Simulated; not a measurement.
# YI3 monolayer in a perpendicular field

Wanted: the out-of-plane response of the YI3 monolayer. A positive field points along +c.

Main program and level: unnamed code; plane-wave DFT, PBE-D3(BJ), built-in PAW.

### 1. The starting structure

The cell holds 8 atoms: 6 I and 2 Y. Cell: a = 8.093 Å, b = 8.093 Å, c = 38.390 Å, α = 90.0°, β = 90.0°, γ = 120.0°. Vacuum lies along c.

### 2. Relaxation

The starting cell is a guess, so the in-plane lattice and the atoms are relaxed first, with the slab cut off from its images along the normal.

File input.yaml:

```yaml
crystal:
  lattice:
    - [8.0925, 0.0, 0.0]
    - [-4.04625, 7.0083105801, 0.0]
    - [0.0, 0.0, 38.3901799999]
  atoms:
    - { symbol: I, position: [0.64, 0.0, 0.4519384905] }
    - { symbol: I, position: [0.0, 0.64, 0.4519384905] }
    - { symbol: I, position: [0.36, 0.36, 0.4519384905] }
    - { symbol: "Y", position: [0.3333333333, 0.6666666667, 0.5] }
    - { symbol: "Y", position: [0.6666666667, 0.3333333333, 0.5] }
    - { symbol: I, position: [0.36, 0.0, 0.5480615095] }
    - { symbol: I, position: [0.0, 0.36, 0.5480615095] }
    - { symbol: I, position: [0.64, 0.64, 0.5480615095] }
  periodic: [true, true, false]
kpoints:
  mp_grid: { grid: [6, 6, 1] }
hamiltonian:
  xc: pbe
  dispersion: d3bj
scf:
  occupations: { method: fermi_dirac, width: 0.05 }
  convergence: { dr2_threshold: 1.0e-09 }
relax:
  f_tol: 0.004
  max_steps: 90
  cell: {}
output:
  write_potential: true
  write_density: true
  volumetric_format: npy
```

Launch:

```bash
dft run input.yaml --threads 4 --pin off --max-ram 6144MiB --backend cpu --events-out ev --progress --plain --runs-dir out
```

Numbers of over 12 decimals in the logs are rounded to 6 here.

Log:

```text
Warning: relax.cell: scf.convergence.dr2_threshold = 1e-9 eV is looser than the 4.26846446482e-10 eV advised for a relaxation that steers and ends on the stress (1e-10 eV for each atom of the cell: 8, times the square of relax.cell.stress_2d_tol = 0.05 N/m over 13.7 Å (the atoms' height at the walk's start and 5 Å past either face), 3.652e-2 GPa, over a crystal's default 0.05). What an SCF threshold leaves in a stress goes as its square root, and in the free energy as the threshold itself, and one threshold admits the most on a small cell: [figures from the program's tests cut] Set scf.convergence.dr2_threshold to 4.26846446482e-10 eV or tighter. [rest of the remark cut]
Engine: dft, x86_64-unknown-linux-gnu
Pseudopotentials: kind: paw
Pseudopotential: I, paw, valence charge 17, recommended cutoff 420 eV (normal), I.paw
Pseudopotential: Y, paw, valence charge 11, recommended cutoff 420 eV (normal), Y.paw
Functional definition: PBE
  parameter kappa = 0.804
  parameter beta = 0.066725
  exchange = pbe_x(kappa = kappa, mu = beta*pi^2/3)
  correlation = pbe_c(beta = beta)
Crystal: 8 atoms, lattice volume = 2177.290 Å³
Basis set: ecut = 420 eV, 42747 PW (Γ), exchange–correlation on 120×120×540 points (8 copies of the dense FFT grid, shifted against one another)
Bands: 75, of which v1, the nominal top of the filled ones, is band 62 counted from 1 (61 counted from 0)
Symmetry: 12 space group operations
Space group: P-31m (ITA 162), of the structure as read, at distance tolerance 1.3e-4 Å
k-points: 7 of 36
Non-local potential: I, projectors of the file, l = 0: 2, l = 1: 2, l = 2: 2, l = 3: 2
Non-local potential: Y, projectors of the file, l = 0: 3, l = 1: 2, l = 2: 2, l = 3: 1
PAW form: soft (Blöchl's): semilocal exchange-correlation on the pseudo side does not see the compensation charge
PAW one-centre angular grid: I, 590 points (default); XC on 64 Gauss nodes
PAW one-centre angular grid: Y, 590 points (default); XC on 64 Gauss nodes
Initial density: superposition of atomic densities (neutral atoms: chi_scale 0, normalization atom), corrected by the library's trained network
Initial wavefunctions: pseudopotential atomic-orbital guess
Functional: x = pbe(κ = 0.804, μ = 0.219515), c = pbe(β = 0.066725)
SCF iter   1: F=—  HF=-52787.215915 eV  |F-HF|=—  |Δ(HF+E_count)|=         —  Δρ=4.50e-4  dr2=9.30e-3  ethr=1.77e-3  ⟨swp⟩=12.0  Hψ=2709  notcnv=0
preconditioner: auto → Resta (q_TF=auto, 1.692 Å⁻¹)  ε∞=1.5  [insulator: Δε(μ)=3.009 eV  Ē_g=7.670 eV  σ=0.050 eV  W_gap=1.00  n_scr=176 (ndim 8)  ℏωp=5.5 eV  f_vac=0.801  D(μ)=0.00/eV (n_scr^D=0)  ε∞_Penn≈1.5  vacuum switching on, ρ_ref=4.3e-3 e/Å³]
SCF iter   2: F=—  HF=-52787.213709 eV  |F-HF|=—  |Δ(HF+E_count)|=   2.21e-3  Δρ=2.14e-4  dr2=1.11e-3  ethr=7.50e-6  ⟨swp⟩=3.0  Hψ=1195  notcnv=0  defer=38
SCF iter   3: F=—  HF=-52787.214799 eV  |F-HF|=—  |Δ(HF+E_count)|=   1.09e-3  Δρ=1.14e-4  dr2=2.33e-4  ethr=8.95e-7  ⟨swp⟩=4.0  Hψ=1143  notcnv=0  defer=38
SCF iter   4: F=—  HF=-52787.216024 eV  |F-HF|=—  |Δ(HF+E_count)|=   1.23e-3  Δρ=5.62e-5  dr2=1.86e-4  ethr=1.88e-7  ⟨swp⟩=2.1  Hψ=911  notcnv=0  defer=38
SCF iter   5: F=—  HF=-52787.216009 eV  |F-HF|=—  |Δ(HF+E_count)|=   1.45e-5  Δρ=1.90e-5  dr2=1.21e-5  ethr=1.50e-7  ⟨swp⟩=2.4  Hψ=776  notcnv=0  defer=38
SCF iter   6: F=—  HF=-52787.216007 eV  |F-HF|=—  |Δ(HF+E_count)|=   2.84e-6  Δρ=4.80e-6  dr2=8.24e-7  ethr=9.77e-9  ⟨swp⟩=2.6  Hψ=966  notcnv=0  defer=38
SCF iter   7: F=—  HF=-52787.216124 eV  |F-HF|=—  |Δ(HF+E_count)|=   1.17e-4  Δρ=1.17e-6  dr2=2.11e-8  ethr=6.64e-10  ⟨swp⟩=3.3  Hψ=1107  notcnv=0  defer=38
SCF iter   8: F=—  HF=-52787.216124 eV  |F-HF|=—  |Δ(HF+E_count)|=   4.32e-7  Δρ=3.61e-7  dr2=2.79e-9  ethr=1.70e-11  ⟨swp⟩=2.7  Hψ=997  notcnv=0  defer=38
SCF iter   9: F=-52787.216124 eV  HF=-52787.216124 eV  |F-HF|=2.01e-9  |Δ(HF+E_count)|=   5.07e-9  Δρ=1.02e-7  dr2=1.43e-10  ethr=1.00e-12  ⟨swp⟩=10.6  Hψ=3261  notcnv=0
SCF 1 converged in 9 iterations: F = -52787.216124 eV  dr2 = 1.43e-10
  Residual-converged pass: ⟨swp⟩=1.1  Hψ=569  notcnv=0  max |occ|·‖R‖ = 6.8e-9 eV (tolerance 1.0e-8 eV)  dr2=1.43e-10  dr2_onsite=5.54e-11  max |Δocc| = 1.9e-25
  greatest PAW one-centre occupation: 0.999 electrons in one spin orbital (limit 2), on the I atom at site 6 (counted from 0), in its partial waves of l = 2
relax step   1: F+E_penalty+E_count = -52787.21612420 eV  Δ(F+E_penalty+E_count) = +0.000e0 eV  max|allowed force component| = 6.628e-1 eV/Å  Δτ_max = 0.0000 Å  P = -2.489 N/m  Ω = 2177.290 Å³  fix = [c, alpha, beta]  reactions: c -0.000 N/m  (9 SCF iters, accepted)
Crystal: 8 atoms, lattice volume = 2108.817 Å³
Basis set: ecut = 420 eV, 41151 PW (Γ), exchange–correlation on 120×120×540 points (8 copies of the dense FFT grid, shifted against one another)
Initial density: handed on by an earlier stage of this run
Initial wavefunctions: those handed on with the density
iter 1 solved again at ethr=4.92e-4 eV; its pass at ethr=3.10e-3 eV (dr2=6.10e-1 eV) is discarded
SCF iter   1: F=—  HF=-52787.890610 eV  |F-HF|=—  |Δ(HF+E_count)|=         —  Δρ=3.16e-3  dr2=6.34e-1  ethr=4.92e-4  ⟨swp⟩=4.1  Hψ=2750  notcnv=0
preconditioner: auto → Resta (q_TF=auto, 1.701 Å⁻¹)  ε∞=1.5  [insulator: Δε(μ)=2.990 eV  Ē_g=8.010 eV  σ=0.050 eV  W_gap=1.00  n_scr=164 (ndim 8)  ℏωp=5.6 eV  f_vac=0.809  D(μ)=0.00/eV (n_scr^D=0)  ε∞_Penn≈1.5  vacuum switching on, ρ_ref=4.7e-3 e/Å³]
SCF iter   2: F=—  HF=-52787.783051 eV  |F-HF|=—  |Δ(HF+E_count)|=   1.08e-1  Δρ=1.45e-3  dr2=1.54e-1  ethr=4.92e-4  ⟨swp⟩=6.1  Hψ=1497  notcnv=0  defer=14
SCF iter   3: F=—  HF=-52787.746898 eV  |F-HF|=—  |Δ(HF+E_count)|=   3.62e-2  Δρ=6.92e-4  dr2=5.21e-3  ethr=1.24e-4  ⟨swp⟩=4.0  Hψ=893  notcnv=0  defer=21
SCF iter   4: F=—  HF=-52787.747007 eV  |F-HF|=—  |Δ(HF+E_count)|=   1.09e-4  Δρ=1.14e-4  dr2=2.91e-4  ethr=4.20e-6  ⟨swp⟩=3.0  Hψ=868  notcnv=0  defer=23
SCF iter   5: F=—  HF=-52787.747001 eV  |F-HF|=—  |Δ(HF+E_count)|=   6.46e-6  Δρ=3.68e-5  dr2=1.95e-5  ethr=2.34e-7  ⟨swp⟩=3.6  Hψ=963  notcnv=0  defer=23
SCF iter   6: F=—  HF=-52787.747027 eV  |F-HF|=—  |Δ(HF+E_count)|=   2.64e-5  Δρ=8.30e-6  dr2=2.24e-6  ethr=1.57e-8  ⟨swp⟩=3.6  Hψ=1142  notcnv=0  defer=23
SCF iter   7: F=—  HF=-52787.747156 eV  |F-HF|=—  |Δ(HF+E_count)|=   1.29e-4  Δρ=2.21e-6  dr2=1.63e-7  ethr=1.81e-9  ⟨swp⟩=2.4  Hψ=885  notcnv=0  defer=23
SCF iter   8: F=—  HF=-52787.747156 eV  |F-HF|=—  |Δ(HF+E_count)|=   1.13e-7  Δρ=5.94e-7  dr2=5.68e-9  ethr=1.32e-10  ⟨swp⟩=4.0  Hψ=1106  notcnv=0  defer=23
[...]
SCF iter   8: F=-52787.862242 eV  HF=-52787.862242 eV  |F-HF|=6.55e-10  |Δ(HF+E_count)|=   5.38e-9  Δρ=1.10e-7  dr2=1.99e-10  ethr=1.00e-12  ⟨swp⟩=11.0  Hψ=3361  notcnv=0
SCF 3 converged in 8 iterations: F = -52787.862242 eV  dr2 = 1.99e-10
relax step   3: F+E_penalty+E_count = -52787.86224156 eV  Δ(F+E_penalty+E_count) = -1.151e-1 eV  max|allowed force component| = 6.253e-2 eV/Å  Δτ_max = 0.0473 Å  P = -0.588 N/m  Ω = 2032.883 Å³  energy of the carried Pulay correction = +1.686e-3 eV  fix = [c, alpha, beta]  reactions: c -0.000 N/m  (8 SCF iters, accepted)
[...]
relax step   4: F+E_penalty+E_count = -52787.98449496 eV  Δ(F+E_penalty+E_count) = -1.223e-1 eV  max|allowed force component| = 3.736e-2 eV/Å  Δτ_max = 0.1559 Å  P = +0.226 N/m  Ω = 1835.824 Å³  energy of the carried Pulay correction = +4.182e-3 eV  fix = [c, alpha, beta]  reactions: c +0.000 N/m  (9 SCF iters, accepted)
[...]
relax step   5: F+E_penalty+E_count = -52787.98666256 eV  Δ(F+E_penalty+E_count) = -2.168e-3 eV  max|allowed force component| = 2.719e-2 eV/Å  Δτ_max = 0.0316 Å  P = -0.077 N/m  Ω = 1858.479 Å³  energy of the carried Pulay correction = +3.883e-3 eV  fix = [c, alpha, beta]  reactions: c -0.000 N/m  (8 SCF iters, accepted)
[...]
relax step   6: F+E_penalty+E_count = -52787.98808544 eV  Δ(F+E_penalty+E_count) = -1.423e-3 eV  max|allowed force component| = 1.987e-3 eV/Å  Δτ_max = 0.0201 Å  P = +0.000 N/m  Ω = 1856.832 Å³  energy of the carried Pulay correction = +3.904e-3 eV  fix = [c, alpha, beta]  reactions: c +0.000 N/m  (7 SCF iters, accepted)
Basis set: ecut = 420 eV, 36333 PW (Γ), exchange–correlation on 100×100×540 points (8 copies of the dense FFT grid, shifted against one another)
Initial wavefunctions: pseudopotential atomic-orbital guess (no wavefunctions were taken with the density)
iter 1 solved again at ethr=5.17e-7 eV; its pass at ethr=3.10e-3 eV (dr2=6.41e-4 eV) is discarded
SCF iter   1: F=—  HF=-52787.984681 eV  |F-HF|=—  |Δ(HF+E_count)|=         —  Δρ=3.80e-5  dr2=3.71e-6  ethr=5.17e-7  ⟨swp⟩=5.3  Hψ=4654  notcnv=0
preconditioner: auto → Resta (q_TF=auto, 1.738 Å⁻¹)  ε∞=1.5  [insulator: Δε(μ)=2.848 eV  Ē_g=8.352 eV  σ=0.050 eV  W_gap=1.00  n_scr=152 (ndim 8)  ℏωp=6.0 eV  f_vac=0.802  D(μ)=0.00/eV (n_scr^D=0)  ε∞_Penn≈1.5  vacuum switching on, ρ_ref=5.1e-3 e/Å³]
SCF iter   2: F=—  HF=-52787.984559 eV  |F-HF|=—  |Δ(HF+E_count)|=   1.21e-4  Δρ=1.85e-5  dr2=8.45e-7  ethr=2.99e-9  ⟨swp⟩=3.1  Hψ=1125  notcnv=0
SCF iter   3: F=—  HF=-52787.984561 eV  |F-HF|=—  |Δ(HF+E_count)|=   2.00e-6  Δρ=2.46e-6  dr2=1.06e-7  ethr=6.81e-10  ⟨swp⟩=3.0  Hψ=975  notcnv=0
SCF iter   4: F=—  HF=-52787.984561 eV  |F-HF|=—  |Δ(HF+E_count)|=   2.05e-8  Δρ=9.76e-7  dr2=5.40e-8  ethr=8.57e-11  ⟨swp⟩=4.0  Hψ=1237  notcnv=0
SCF iter   5: F=—  HF=-52787.984561 eV  |F-HF|=—  |Δ(HF+E_count)|=   5.76e-9  Δρ=3.79e-7  dr2=5.62e-9  ethr=4.35e-11  ⟨swp⟩=2.0  Hψ=632  notcnv=0
SCF iter   6: F=-52787.984561 eV  HF=-52787.984561 eV  |F-HF|=3.57e-10  |Δ(HF+E_count)|=  1.75e-10  Δρ=1.11e-7  dr2=4.88e-10  ethr=1.00e-12  ⟨swp⟩=16.4  Hψ=4029  notcnv=0
SCF 7 converged in 6 iterations: F = -52787.984561 eV  dr2 = 4.88e-10
relax step   7: F+E_penalty+E_count = -52787.98456133 eV  Δ(F+E_penalty+E_count) = +3.524e-3 eV  max|allowed force component| = 2.027e-3 eV/Å  Δτ_max = 0.0000 Å  P = -0.003 N/m  Ω = 1856.832 Å³  fix = [c, alpha, beta]  reactions: c -0.000 N/m  stress off target by 3.31e-3 N/m on what of the cell is left free  SCF on the basis re-selected at this cell (its energy is not comparable with the rows above)  (6 SCF iters)
basis re-selected at this cell: Δ(F+E_penalty+E_count) = +3.524e-3 eV, ΔP = -0.004 N/m vs the last step (what re-selecting the basis moved, of the pressure what is left beyond the Pulay correction that the steps carried, after the strain that the cell walked since its last selection, with what the two solves' SCF thresholds leave and, on support functions, any second-order correction that the steps lacked; it is no measure of the basis error at this ecutwfc). The dense FFT grid was sized anew with the basis: this SCF ran on 50×50×270 points, the steps before it on 60×60×270, so part of this shift can come from that change (see relax.cell in the input reference). [rest of the remark cut]
WARN: The input density's exchange-correlation potential varies sharply where the density is thin. Do not read a vacuum level from v_tot or v_xc, or from such a field of the output density. On a cell that repeats whose density bears no net charge and no dipole along the vacuum's axis use v_es (v_loc + v_h of the components); under efield.dipole_correction with no amplitude use v_es + v_field, which holds any external [...]
SCF converged after 6 iterations
Free energy (F): -52787.984561 eV
Harris-Foulkes:  -52787.984561 eV  (|F-HF|=3.57e-10)
Internal energy: -52787.984561 eV  (E = F + TS)
E sigma→0 (E₀):  -52787.984561 eV
Fermi energy:    -5.030225 eV
--- Per-component energies (eV) ---
  E_band       = -4016.998631
  E_kinetic    = 1739.190117
  E_local      = -234637.779785  (includes V_loc(G=0)·N_el)
  E_nonlocal   = -443.914434
  E_hartree    = 116551.668868
  E_xc         = -1114.255909
  E_vxc        = -1168.413679  (∫ρ·V_xc dr)
  E_paw        = -34550.250040  (= ΣΔE_a)
  E_vpaw       = -2609.414673  (= ΣTr[D̂ρ^β])
  E_aug_tail   = -0.000005  (compensation charges beyond the density's cutoff)
  E_ewald      = 99669.027616
  E_disp       = -1.670989  (pairwise vdW)
  E_smearing   = -0.000000  (= −TS)
  E_closure    = 0.000000  (closes the sum)
  Σ components = -52787.984561   (vs F -52787.984561, Δ=0.00e0)
--- Forces (eV/Å), atoms counted from 1 ---
  atom   1  I      0.00139155     0.00000000    -0.00202719
  atom   2  I     -0.00069577     0.00120511    -0.00202719
  atom   3  I     -0.00069577    -0.00120511    -0.00202719
  atom   4  Y     -0.00000000     0.00000000    -0.00000000
  atom   5  Y      0.00000000    -0.00000000     0.00000000
  atom   6  I     -0.00139155    -0.00000000     0.00202719
  atom   7  I      0.00069577    -0.00120511     0.00202719
  atom   8  I      0.00069577     0.00120511     0.00202719
  max |Σ_I F_I| component: 3.25e-19 eV/Å
--- 2D stress c σ (N/m, compression-positive) ---
       -0.003306       0.000000      -0.000000
        0.000000      -0.003306       0.000000
       -0.000000       0.000000      -0.000000
  P = ½ c Tr σ = -0.0033 N/m
--- Band table (eV; the first three rows and the last of 7) ---
  k-point 0: bands = [... 58 lower, -6.7079, -6.7079, -6.4440, -6.4440, -3.0828, -3.0627, -3.0627, -2.8472, ... 9 higher]
  k-point 1: bands = [... 58 lower, -6.7726, -6.7267, -6.7035, -6.5063, -3.1920, -3.1516, -3.0748, -2.6762, ... 9 higher]
  k-point 2: bands = [... 58 lower, -7.0467, -6.7957, -6.7466, -6.5841, -3.4402, -3.2892, -3.1035, -2.6548, ... 9 higher]
  k-point 6: bands = [... 58 lower, -6.9193, -6.9193, -6.7045, -6.7045, -3.5194, -3.5194, -3.3645, -2.4986, ... 9 higher]
  ° read free of the cell's end (the report's vacuum.weakly_bound_levels)
--- Relaxed structure (6 steps of the walk, 6 accepted, 1 SCFs on fresh bases) ---
  F+E_penalty+E_count = -52787.98456133 eV   max|allowed force component| = 2.027e-3 eV/Å   (the final SCF, on the basis selected at the relaxed cell)
  cell:  # Å, volume = 1856.8320 Å³
    - [7.473274, 0, 0]
    - [-3.736637, 6.472045, 0]
    - [0, 0, 38.3901799999]
  atoms:
    - { symbol: I, position: [0.657799, -1.191130181133051e-18, 0.454151] }
    - { symbol: I, position: [5.551115123125783e-17, 0.657799, 0.454151] }
    - { symbol: I, position: [0.342201, 0.342201, 0.454151] }
    - { symbol: Y, position: [0.333333, 0.666667, 0.500000] }
    - { symbol: Y, position: [0.666667, 0.333333, 0.500000] }
    - { symbol: I, position: [0.342201, -2.9401245586654163e-19, 0.545849] }
    - { symbol: I, position: [-5.551115123125783e-17, 0.342201, 0.545849] }
    - { symbol: I, position: [0.657799, 0.657799, 0.545849] }
```

It took 83 s on 4 threads of Intel Xeon Platinum 8488C (Sapphire Rapids), shared host; peak memory 4.2 GiB; 5.4 min of CPU time.

Step by step:

```tsv
step	energy less that of the first step (eV)	largest force component (eV/Å)	volume (Å³)
1	0.0000	0.6629	2177.29
2	-0.5310	0.1123	2108.82
3	-0.6461	0.0625	2032.88
4	-0.7684	0.0374	1835.82
5	-0.7705	0.0272	1858.48
6	-0.7720	0.0020	1856.83
7*	-0.7684	0.0020	1856.83
```

Relaxation steps marked * repeat the geometry before them on a plane-wave basis chosen anew for their cell, so energy and pressure can jump there.

Forces are held to the 12 operations that the run works with; a distortion that breaks them can't arise in this run.

```tsv
cell as run	before	after	change
a (Å)	8.093	7.473	-7.7 %
b (Å)	8.093	7.473	-7.7 %
```

The atoms that moved most (Å, along periodic axes as changes of fractional coordinates times the final cell, across vacuum about the mean position):

```tsv
atom	dx	dy	dz	length
I2	-0.067	0.115	0.085	0.158
I1	0.133	0.000	0.085	0.158
I3	-0.067	-0.115	0.085	0.158
I8	0.067	0.115	-0.085	0.158
I7	0.067	-0.115	-0.085	0.158
I6	-0.133	0.000	-0.085	0.158
```

Numbers from this step:

- gap on the k-mesh: 2.848 eV

The lattice constant a goes from 8.093 to 7.473 Å.

[end of part 1 of 2]

[Logs are printed without paths, hosts, clocks, repeated set-up lines and the standing remarks that a program may print on its own settings, such as how far it seeks lower states.]

[Hosts, paths, dates, database ids (printed as entryN), source tags and the programs' standing remarks are cut or masked in the printed files.]

[Maps of the electrostatic potential energy from the program leave out the sawtooth potential of an applied field or a dipole correction, so their vacuum need not be flat; planar profiles and work functions include it.]
